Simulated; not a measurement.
# From PBEsol to G0W0: Zn5CdTe6 (zincblende [001] superlattice), part 2 of 3

Wanted: the gap of Zn5CdTe6 (zincblende [001] superlattice) with a many-body correction, and the time that it takes.

PBEsol, then G0W0 on it, plane waves, PAW. Known limits of the many-body steps: finite bands, screening cutoff and k mesh; no spin-orbit coupling in G0W0; d shells not analysed.

So far. Step 2 (Relaxation): The program's warnings for this run: band table not solved further.

### Step 3. The PBEsol band structure

Level of this step: DFT, PBEsol, plane waves, PAW; PAW set soft_1.

Levels along a band path and on the mesh show where this functional puts the band edges.

The input, input.yaml:

```yaml
crystal:
  lattice:
    - [4.3341888923, 0.0, 0.0]
    - [0.0, 4.3351536061, 0.0]
    - [0.0, 0.0, 18.4523581631]
  atoms:
    - { symbol: Cd, position: [0.0, 0.0, 0.0486715629] }
    - { symbol: Te, position: [0.5, 0.0, 0.1433137041] }
    - { symbol: Zn, position: [0.5, 0.5, 0.2239572239] }
    - { symbol: Te, position: [0.0, 0.5, 0.3052203983] }
    - { symbol: Zn, position: [0.0, 0.0, 0.3864153076] }
    - { symbol: Te, position: [0.5, 0.0, 0.4676057987] }
    - { symbol: Zn, position: [0.5, 0.5, 0.5487605101] }
    - { symbol: Te, position: [0.0, 0.5, 0.6299276784] }
    - { symbol: Zn, position: [0.0, 0.0, 0.7110717688] }
    - { symbol: Te, position: [0.5, 0.0, 0.7922500557] }
    - { symbol: Zn, position: [0.5, 0.5, 0.8734602643] }
    - { symbol: Te, position: [0.0, 0.5, 0.9540919865] }
kpoints:
  mp_grid: { grid: [6, 6, 2] }
  band_path:
    path:
      - [[0.0, 0.0, 0.0], [0.5, 0.0, 0.0], [0.5, 0.5, 0.0], [0.0, 0.5, 0.0], [0.0, 0.0, 0.0], [0.0, 0.0, 0.5], [0.5, 0.0, 0.5], [0.5, 0.5, 0.5], [0.0, 0.5, 0.5], [0.0, 0.0, 0.5]]
      - [[0.5, 0.0, 0.0], [0.5, 0.0, 0.5]]
      - [[0.0, 0.5, 0.0], [0.0, 0.5, 0.5]]
      - [[0.5, 0.5, 0.0], [0.5, 0.5, 0.5]]
    npoints: 10
hamiltonian:
  xc: pbesol
  pseudopotentials: { kind: paw, paw: { folder: soft_1 }, xc_functional: pbe }
scf:
  occupations: { method: fermi_dirac, width: 0.02 }
  n_extra_bands: 8
output:
  eigenvalues: true
  forces: true
  stress: true
  write_density: true
  write_potential: true
  elf: true
  volumetric_format: npy
```

Launch:

```bash
$ dft run input.yaml --threads 2 --pin off --max-ram 73728MiB --backend cuda --events-out ev --progress --plain --runs-dir out --devices 1 --max-vram 13GiB
```

Numbers of over 12 decimals in the logs are rounded to 6 here.

Log:

```text
[...]
GPUs: using 1 of 1 available (devices: 1).
[...]
GPU FFT provider: cuFFT
GPU libraries: cuBLAS 13.8.2, cuFFT 12.4.0, cuSOLVER 12.3.4
Crystal: 12 atoms, lattice volume = 346.708 Å³
Basis set: ecut = 420 eV, 6765 PW (Γ), exchange–correlation on 60×60×250 points (8 copies of the dense FFT grid, shifted against one another)
Bands: 96, of which v1, the nominal top of the filled ones, is band 88 counted from 1 (87 counted from 0)
Symmetry: 4 space group operations
[...]
k-points: 32 of 72
[...]
GPU buffer pool allocated for 112500 grid points (all kernels)
[...]
SCF iter   1: F=—  HF=-66003.309902 eV  |F-HF|=—  |Δ(HF+E_count)|=         —  Δρ=2.46e-2  dr2=2.01e0  ethr=3.10e-3  ⟨swp⟩=7.0  Hψ=13401  notcnv=0
[...]
SCF iter  11: F=-66002.981550 eV  HF=-66002.981550 eV  |F-HF|=3.01e-8  |Δ(HF+E_count)|=   2.02e-7  Δρ=2.23e-6  dr2=2.43e-8  ethr=5.68e-11  ⟨swp⟩=14.3  Hψ=25344  notcnv=0
SCF 1 converged in 11 iterations: F = -66002.981550 eV  dr2 = 2.43e-8
[...]
NSCF: frozen V_eff on 124 k-points
SCF converged after 11 iterations
Free energy (F): -66002.981550 eV
[...]
Internal energy: -66002.981550 eV  (E = F + TS)
E sigma→0 (E₀):  -66002.981550 eV
Fermi energy:    7.701638 eV
[...]
--- Forces (eV/Å), atoms counted from 1 ---
  atom   1  Cd     0.00000000     0.00000000     0.00262769
  atom   2  Te     0.00000000     0.00000000     0.00223693
  atom   3  Zn     0.00000000    -0.00000000    -0.00065163
  atom   4  Te     0.00000000     0.00000000     0.00269945
  atom   5  Zn     0.00000000    -0.00000000    -0.00188384
  atom   6  Te     0.00000000    -0.00000000    -0.00042956
  atom   7  Zn     0.00000000    -0.00000000    -0.00092726
  atom   8  Te     0.00000000    -0.00000000    -0.00091483
  atom   9  Zn     0.00000000     0.00000000     0.00050150
  atom  10  Te     0.00000000    -0.00000000    -0.00193924
  atom  11  Zn     0.00000000     0.00000000     0.00009584
  atom  12  Te     0.00000000    -0.00000000    -0.00141510
  max |Σ_I F_I| component: 5.49e-8 eV/Å
--- Stress (GPa, compression-positive) ---
       -0.006420       0.000000      -0.000000
        0.000000      -0.019575      -0.000000
       -0.000000      -0.000000       0.003101
  P = ⅓ Tr σ = -0.0076 GPa (-0.076 kbar)
--- Band table (eV; the first three rows and the last of 32) ---
  k-point 0: bands = [... 84 lower, 6.4927, 7.1074, 7.1583, 7.1598, 8.2291, 9.2456, 9.3066, 9.4889, ... 4 higher]
  k-point 1: bands = [... 84 lower, 6.8737, 6.8747, 6.9852, 6.9874, 8.9870, 9.0352, 9.2258, 9.2981, ... 4 higher]
  k-point 2: bands = [... 84 lower, 6.5188, 6.5407, 6.7092, 7.0741, 9.2458, 9.5003, 9.5989, 9.6439, ... 4 higher]
  k-point 31: bands = [... 84 lower, 4.8177, 4.8434, 4.8844, 4.8858, 9.6411, 9.7864, 9.7971, 9.7982, ... 4 higher]
```

The job ended after 26 s (1 × NVIDIA H100 80GB HBM3 (shared by 6 runs) with 2 threads of AMD EPYC 7R13 (Zen 3), shared host; peak memory 1.4 GiB; 34 s of CPU time).

Reading the cycles: dr2 is the Hartree energy of the density residual (eV), the measure of convergence; HF is the Harris–Foulkes estimate of the energy, which meets the free energy F at convergence.

Numbers from this step:

```
pressure             : -0.007631 GPa
filled bands         : 88
gap                  : 1.069 eV
valence top at       : Γ
conduction bottom at : Γ
least direct gap     : 1.069 eV
```

Over mesh and path the gap is 1.069 eV, direct, at k = Γ.

Electronic bands along the path, in eV, zero at the top of the highest nominally filled band:

| point | band 85 | band 86 | band 87 | band 88 | band 89 | band 90 | band 91 | band 92 |
| --- | --- | --- | --- | --- | --- | --- | --- | --- |
| Γ | -0.67 | -0.05 | 0.00 | 0.00 | 1.07 | 2.09 | 2.15 | 2.33 |
| halfway | -0.65 | -0.63 | -0.58 | -0.20 | 2.03 | 2.12 | 2.49 | 2.57 |
| X | -1.02 | -1.01 | -0.99 | -0.57 | 2.08 | 2.09 | 2.13 | 2.19 |
| halfway | -1.58 | -1.58 | -1.53 | -1.50 | 2.73 | 2.79 | 2.97 | 2.99 |
| S | -2.22 | -2.19 | -2.19 | -2.16 | 2.15 | 2.27 | 2.27 | 2.33 |
| halfway | -1.58 | -1.58 | -1.54 | -1.50 | 2.73 | 2.79 | 2.97 | 2.99 |
| Y | -1.01 | -1.01 | -0.99 | -0.57 | 2.08 | 2.10 | 2.13 | 2.19 |
| halfway | -0.65 | -0.63 | -0.58 | -0.20 | 2.03 | 2.12 | 2.50 | 2.57 |
| Γ | -0.67 | -0.05 | 0.00 | 0.00 | 1.07 | 2.09 | 2.15 | 2.33 |
| halfway | -0.47 | -0.33 | -0.06 | -0.06 | 1.35 | 2.07 | 2.13 | 2.34 |
| Z | -0.29 | -0.29 | -0.17 | -0.17 | 1.83 | 1.88 | 2.07 | 2.14 |
| halfway | -0.68 | -0.60 | -0.42 | -0.28 | 2.09 | 2.21 | 2.54 | 2.56 |
| U | -0.99 | -0.92 | -0.91 | -0.57 | 1.66 | 1.70 | 2.73 | 2.81 |
| halfway | -1.75 | -1.64 | -1.51 | -1.51 | 2.63 | 2.68 | 2.84 | 2.87 |
| R | -2.34 | -2.32 | -2.28 | -2.27 | 2.48 | 2.63 | 2.64 | 2.64 |
| halfway | -1.75 | -1.64 | -1.51 | -1.51 | 2.63 | 2.68 | 2.84 | 2.87 |
| T | -0.99 | -0.92 | -0.91 | -0.57 | 1.66 | 1.70 | 2.73 | 2.81 |
| halfway | -0.68 | -0.60 | -0.42 | -0.28 | 2.09 | 2.21 | 2.54 | 2.56 |
| Z | -0.29 | -0.29 | -0.17 | -0.17 | 1.83 | 1.88 | 2.07 | 2.14 |
| jump to X | -1.02 | -1.01 | -0.99 | -0.57 | 2.08 | 2.09 | 2.13 | 2.19 |
| halfway | -1.02 | -1.02 | -0.99 | -0.57 | 1.78 | 1.83 | 2.45 | 2.54 |
| U | -0.99 | -0.92 | -0.91 | -0.57 | 1.66 | 1.70 | 2.73 | 2.81 |
| jump to Y | -1.01 | -1.01 | -0.99 | -0.57 | 2.08 | 2.10 | 2.13 | 2.19 |
| halfway | -1.02 | -1.01 | -0.99 | -0.57 | 1.78 | 1.83 | 2.45 | 2.55 |
| T | -0.99 | -0.92 | -0.91 | -0.57 | 1.66 | 1.70 | 2.73 | 2.81 |
| jump to S | -2.22 | -2.19 | -2.19 | -2.16 | 2.15 | 2.27 | 2.27 | 2.33 |

ELF in the ca plane at fractional y = 0.000, with atoms of Cd and Te and Zn within 0.2 Å of it. It is the smooth field of the valence electrons, not physical close to the nuclei.

Values, 6 rows by 16 columns, each cell a mean:
```
0.45 0.33 0.33 0.08 0.06 0.15 0.09 0.34 0.12 0.04 0.16 0.07 0.32 0.18 0.02 0.13
0.20 0.43 0.53 0.37 0.03 0.13 0.40 0.53 0.44 0.04 0.11 0.33 0.54 0.50 0.08 0.07
0.16 0.48 0.14 0.48 0.04 0.07 0.52 0.13 0.49 0.10 0.03 0.48 0.18 0.42 0.20 0.01
0.16 0.50 0.22 0.47 0.04 0.08 0.53 0.22 0.49 0.09 0.05 0.47 0.26 0.45 0.17 0.02
0.24 0.37 0.57 0.29 0.04 0.15 0.30 0.57 0.37 0.03 0.13 0.24 0.56 0.45 0.05 0.09
0.54 0.37 0.21 0.04 0.07 0.14 0.05 0.24 0.06 0.04 0.16 0.03 0.23 0.10 0.02 0.14
```
Columns run along c (18.5 Å), rows up along a (4.3 Å). Atoms in or near the plane, at fractional coordinates: Cd at (0.05, 0.00), Te at (0.14, 0.50), Zn at (0.39, 0.00), Te at (0.47, 0.50), Zn at (0.71, 0.00), Te at (0.79, 0.50).

Electrostatic potential energy in the ca plane at fractional y = 0.000, with atoms of Cd and Te and Zn within 0.2 Å of it. With pseudopotentials it is smooth inside the atoms' cores, unlike the true potential.

Values in eV, 6 rows by 16 columns, each cell a mean:
```
-16  -8  10  11  11  -5 -25   7  11  11   2 -29   4  11  12   9
  4   1  -8   9  11   9   3  -9   6  11  10   4  -7   2  11  11
 11  -7  -5   1  12  11  -1  -4  -5  11  11   5  -7  -9  11  12
 10  -5 -12   3  12  11   1 -12  -3  11  11   6 -12  -8  11  11
 -1   1   0  10  11   7  -2   0   8  12   9  -2   0   7  12  11
-20 -11  10  12  11  -9 -30   7  11  11   0 -34   2  11  12   9
```
Columns run along c (18.5 Å; values clipped at the 3rd and 97th percentile), rows up along a (4.3 Å). Atoms in or near the plane, at fractional coordinates: Cd at (0.05, 0.00), Te at (0.14, 0.50), Zn at (0.39, 0.00), Te at (0.47, 0.50), Zn at (0.71, 0.00), Te at (0.79, 0.50).

### Step 4. One-shot GW

G0W0 replaces the xc potential by a self-energy built once from the orbitals of the start. Levels are corrected in the window of bands that the input names, at points of the mesh.

This step: G0W0 on PBEsol, plane waves, PAW; PAW set soft_1.

input.yaml, the sections that differ from step 3:

```yaml
kpoints:
  mp_grid: { grid: [4, 4, 2] }
scf:
  occupations: { method: fixed }
gw:
  n_empty_bands: 1446
  ecut_chi: 150.0
  qp_bands: [v4, c4]
  qp_kpoints: band_edges
  screening: { model: contour_deformation }
# crystal, hamiltonian: as in step 3
# output: removed
```

Log:

```text
GPUs: using 1 of 1 available (devices: 1).
[...]
GPU FFT provider: cuFFT
GPU libraries: cuBLAS 13.8.2, cuFFT 12.4.0, cuSOLVER 12.3.4
Crystal: 12 atoms, lattice volume = 346.708 Å³
Basis set: ecut = 420 eV, 6765 PW (Γ)
Bands: 106, of which v1, the nominal top of the filled ones, is band 88 counted from 1 (87 counted from 0)
Symmetry: 4 space group operations
[...]
k-points: 18 of 32
[...]
GPU buffer pool allocated for 112500 grid points (all kernels)
[...]
SCF iter   1: F=—  HF=-66003.154417 eV  |F-HF|=—  |Δ(HF+E_count)|=         —  Δρ=2.47e-2  dr2=2.03e0  ethr=3.10e-3  ⟨swp⟩=4.9  Hψ=6669  notcnv=0  defer=272
[...]
SCF iter  11: F=-66002.827290 eV  HF=-66002.827290 eV  |F-HF|=1.87e-8  |Δ(HF+E_count)|=   5.11e-8  Δρ=4.01e-6  dr2=3.72e-8  ethr=5.68e-11  ⟨swp⟩=14.8  Hψ=9521  notcnv=0
SCF 1 converged in 11 iterations: F = -66002.827290 eV  dr2 = 3.72e-8
[...]
the band table was solved once the SCF had ended and its energy, with any forces and stress, was formed, with the checks that follow a solve (8415 applications of the Hamiltonian). They found nothing against the state; the energy, forces and stress were not computed again (output.eigenvalues in the input reference)
[...]
G₀W₀ screening: q 1/18
[... further progress lines ...]
SCF converged after 11 iterations
Free energy (F): -66002.827290 eV
[...]
Internal energy: -66002.827290 eV  (E = F + TS)
E sigma→0 (E₀):  -66002.827290 eV
Fermi energy:    7.169331 eV
[...]
--- Band table (eV; the first three rows and the last of 18) ---
  k-point 0: bands = [... 84 lower, 6.5009, 7.1133, 7.1678, 7.1693, 8.2336, 9.2488, 9.3095, 9.4922, ... 14 higher]
  k-point 1: bands = [... 84 lower, 6.8824, 6.8834, 6.9944, 6.9966, 8.9919, 9.0401, 9.2291, 9.3011, ... 14 higher]
  k-point 2: bands = [... 84 lower, 6.5155, 6.5360, 6.5822, 6.9677, 9.1934, 9.2808, 9.6598, 9.7330, ... 14 higher]
  k-point 17: bands = [... 84 lower, 4.8258, 4.8505, 4.8889, 4.8903, 9.6454, 9.7899, 9.8004, 9.8016, ... 14 higher]
--- G₀W₀: contour deformation, 7 samples at zero and on the imaginary axis and 1 off it, 32 q-points, 1446 empty bands' worth ---
  eigenvalues of the whole cell's RPA ε∞ on this k-mesh (on a slab, of 1 + 4πα/V) = 10.4263, 12.7177, 12.7245; static W/v taken at q = 0 is 0.074721
  gw.qp_kpoints: band_edges: 12 of 18 stored k-points solved, in 1 pass; an edge of the gap read off the rows below is read off those points alone
    valence top: of the k-points left out ik 8 came nearest to being solved in a further pass, in band 88 (counted from 1, as in the quasiparticle table): it holds the edge there only if its correction is more favourable than any solved in that band by at least 0.832 eV; those differ by 0.061 eV
    conduction bottom: of the k-points left out ik 15 came nearest to being solved in a further pass, in band 90 (counted from 1, as in the quasiparticle table): it holds the edge there only if its correction is more favourable than any solved in that band by at least 1.319 eV; those differ by 0.250 eV
    ik  band        ε_KS         Σx   Σc(E_QP)       V_xc       Z   E_QP_lin       E_QP  E_QP is
     0    85      6.5009   -17.7755     1.5708   -15.5695  0.7589     5.8535     5.8657  root
     0    86      7.1133   -18.5355     1.1281   -16.8243  0.7688     6.5224     6.5303  root
     0    87      7.1678   -18.8156     1.3970   -16.8072  0.7657     6.5467     6.5564  root
     0    88      7.1693   -18.8144     1.3968   -16.8062  0.7657     6.5484     6.5580  root
     0    89      8.2336   -10.2293    -3.7889   -14.3667  0.7867     8.5843     8.5821  root
     0    90      9.2488    -8.2136    -3.7089   -12.1130  0.7784     9.4401     9.4394  root
     0    91      9.3095    -7.2990    -3.6978   -11.1317  0.7824     9.4447     9.4443  root
     0    92      9.4922    -7.3535    -3.7344   -11.2300  0.7825     9.6346     9.6342  root
     1    85      6.8824   -18.5731     1.4851   -16.4595  0.7633     6.2431     6.2540  root
     1    86      6.8834   -18.5750     1.4850   -16.4615  0.7634     6.2442     6.2550  root
     1    87      6.9944   -18.3266     1.4136   -16.3031  0.7639     6.3745     6.3845  root
     1    88      6.9966   -18.3244     1.4134   -16.3011  0.7639     6.3768     6.3868  root
     1    89      8.9919   -11.0984    -3.5270   -14.8428  0.7776     9.2104     9.2094  root
     1    90      9.0401   -10.7118    -3.7151   -14.7112  0.7779     9.3259     9.3243  root
     1    91      9.2291    -8.2045    -3.6932   -12.0831  0.7792     9.4152     9.4145  root
     1    92      9.3011    -7.4786    -3.6892   -11.3059  0.7825     9.4396     9.4392  root
     2    85      6.5155   -17.8215     1.3768   -15.8280  0.7630     5.8886     5.8988  root
     2    86      6.5360   -17.8929     1.5708   -15.6834  0.7595     5.8853     5.8973  root
     2    87      6.5822   -17.7727     1.3495   -15.8117  0.7635     5.9608     5.9707  root
     2    88      6.9677   -18.4166     1.4442   -16.3537  0.7636     6.3388     6.3491  root
     2    89      9.1934    -9.1085    -3.8464   -13.2295  0.7800     9.4695     9.4680  root
     2    90      9.2808    -9.1164    -3.8904   -13.2980  0.7793     9.5737     9.5720  root
     2    91      9.6598    -8.5898    -3.9228   -12.7541  0.7759     9.9026     9.9013  root
     2    92      9.7330    -8.9096    -3.9711   -13.1391  0.7745     9.9929     9.9914  root
     3    85      6.4844   -17.7136     1.3801   -15.7197  0.7627     5.8605     5.8707  root
     3    86      6.5612   -17.8023     1.3817   -15.8054  0.7628     5.9358     5.9459  root
     3    87      6.7447   -18.4825     1.5395   -16.3029  0.7620     6.0932     6.1046  root
     3    88      6.8917   -18.1137     1.4444   -16.0543  0.7626     6.2664     6.2767  root
     3    89      9.2521    -9.2639    -3.8862   -13.4309  0.7790     9.5345     9.5330  root
     3    90      9.3749    -9.2037    -3.9424   -13.4538  0.7779     9.6846     9.6827  root
     3    91      9.7022    -7.9906    -3.8652   -12.0532  0.7773     9.9004     9.8996  root
     3    92      9.7233    -8.9360    -3.9121   -13.0953  0.7744     9.9718     9.9704  root
     4    85      6.1531   -17.8172     1.7105   -15.4421  0.7562     5.4749     5.4885  root
     4    86      6.1531   -17.8172     1.7105   -15.4421  0.7562     5.4749     5.4885  root
     4    87      6.1793   -17.6542     1.6751   -15.3219  0.7560     5.5089     5.5222  root
     4    88      6.5986   -17.2581     1.4928   -15.1480  0.7590     5.9703     5.9814  root
     4    89      9.2482    -9.1474    -3.8180   -13.2308  0.7782     9.5151     9.5136  root
     4    90      9.2588    -9.2966    -3.8455   -13.4227  0.7776     9.5411     9.5394  root
     4    91      9.2906    -9.2968    -3.8568   -13.4342  0.7775     9.5728     9.5711  root
     4    92      9.3526    -9.3188    -3.8580   -13.4255  0.7788     9.6027     9.6014  root
[...]
16    89      9.3128    -8.6380    -3.6335   -12.4513  0.7816     9.4932     9.4926  root
    16    90      9.4324    -6.6229    -3.5685   -10.2487  0.7903     9.4898     9.4897  root
    16    91      9.4330    -6.6228    -3.5685   -10.2486  0.7903     9.4904     9.4903  root
    16    92      9.4900    -8.4036    -3.6469   -12.2425  0.7810     9.6826     9.6819  root
    17    85      4.8258   -16.0314     2.0035   -13.3634  0.7349     4.1430     4.1613  root
    17    86      4.8505   -16.2496     1.9848   -13.5833  0.7404     4.1514     4.1690  root
    17    87      4.8889   -15.7175     1.8697   -13.1864  0.7417     4.2112     4.2276  root
    17    88      4.8903   -15.7152     1.8690   -13.1849  0.7417     4.2127     4.2291  root
    17    89      9.6454    -8.7746    -3.7792   -12.7447  0.7780     9.8371     9.8364  root
    17    90      9.7899    -8.5706    -3.7639   -12.5449  0.7770    10.0013    10.0003  root
    17    91      9.8004    -6.6938    -3.6531   -10.4159  0.7870     9.8695     9.8694  root
    17    92      9.8016    -6.6928    -3.6532   -10.4150  0.7870     9.8707     9.8706  root
```

Elapsed: 7.5 min, on 1 × NVIDIA H100 80GB HBM3 (shared by 6 runs) with 2 threads; peak memory 10 GiB.

This step gave:

```
bands summed                                    : 1534
RPA ε∞ on this mesh (eigenvalues)               : 10.43, 12.72, 12.72
plane waves in the screening matrix             : 1457
q-points in the mesh                            : 32
G0W0 gap over the corrected points              : 2.024 eV
k of the valence top                            : 0, 0, 0
k of the conduction bottom                      : 0, 0, 0
starting gap on the mesh                        : 1.064 eV
Z at the valence top                            : 0.7657
Z at the conduction bottom                      : 0.7867
least direct G0W0 gap over the corrected points : 2.024 eV
```

Over 12 of 18 irreducible mesh points the G0W0 gap is 2.024 eV, direct, at k = Γ. The PBEsol gap of this run on the mesh is 1.064 eV. The two states that bound the G0W0 gap lie that far apart at the start, so the correction of the gap is 2.024 − 1.064 = +0.960 eV. The start of this run differs from the step before in mesh (6×6×2 and 4×4×2).

Labels follow the order of the start: v1 is the top filled band, c1 the lowest empty one; levels that stay degenerate share a row, the window can cut a multiplet, doubted levels are not marked in this list, bands outside the window were not corrected, and the list may be a part of the corrected levels. The levels before and after the correction (eV, zero at the valence-band top of each column):

|  | conduction bottom | valence top |
| --- | --- | --- |
| Kohn-Sham | 1.06 | 0.00 |
| G0W0 | 2.02 | 0.00 |

|  | level | occupation | energy (eV) |
| --- | --- | --- | --- |
| Kohn-Sham | Γ v4 | 2 | -0.668 |
| Kohn-Sham | Γ v3 | 2 | -0.056 |
| Kohn-Sham | Γ v2-v1 | 2 | -0.002 |
| Kohn-Sham | Γ c1 | 0 | 1.064 |
| Kohn-Sham | Γ c2 | 0 | 2.079 |
| Kohn-Sham | Γ c3 | 0 | 2.140 |
| Kohn-Sham | Γ c4 | 0 | 2.323 |
| G0W0 | Γ v4 | 2 | -0.692 |
| G0W0 | Γ v3 | 2 | -0.028 |
| G0W0 | Γ v2-v1 | 2 | -0.002 |
| G0W0 | Γ c1 | 0 | 2.024 |
| G0W0 | Γ c2 | 0 | 2.881 |
| G0W0 | Γ c3 | 0 | 2.886 |
| G0W0 | Γ c4 | 0 | 3.076 |

The parts of the quasiparticle energy for the two states that bound the G0W0 gap, in eV on the run's own scale (QP = start + Σx + Σc − Vxc, with Σc at the quasiparticle energy):

| edge | k | band | start | Σx | Σc | Vxc | Z | QP |
| --- | --- | --- | --- | --- | --- | --- | --- | --- |
| valence top | Γ | 88 | 7.169 | −18.814 | 1.397 | −16.806 | 0.766 | 6.558 |
| conduction bottom | Γ | 89 | 8.234 | −10.229 | −3.789 | −14.367 | 0.787 | 8.582 |

(Continued in part 3 of 3.)

[Paths, hosts, dates, memory and timing lines, banners, echoed tables and standing remarks are left out of the program output.]

[Logs are printed without paths, hosts, clocks, repeated set-up lines and the standing remarks that a program may print on its own settings, such as how far it seeks lower states.]

[Runs of the session that timed out or met a known fault of the program may be left out.]

[Cells called generated may have been cut or substituted from an entry of the Crystallography Open Database or the Materials Project.]

[Hosts, paths, dates, database ids (printed as entryN), source tags and the programs' standing remarks are cut or masked in the printed files.]

[Where an RPA ε∞ is given, it is that of the G0W0 mesh and is not shown converged in it. Names of k-points follow the symmetry that the program found, which can be lower than the space group named. Band edges on a path are those of the sampled points; other points can move an edge, and change direct to indirect where valleys lie close.]

[Hybrid gaps are those of their k-mesh and are not shown converged in it.]
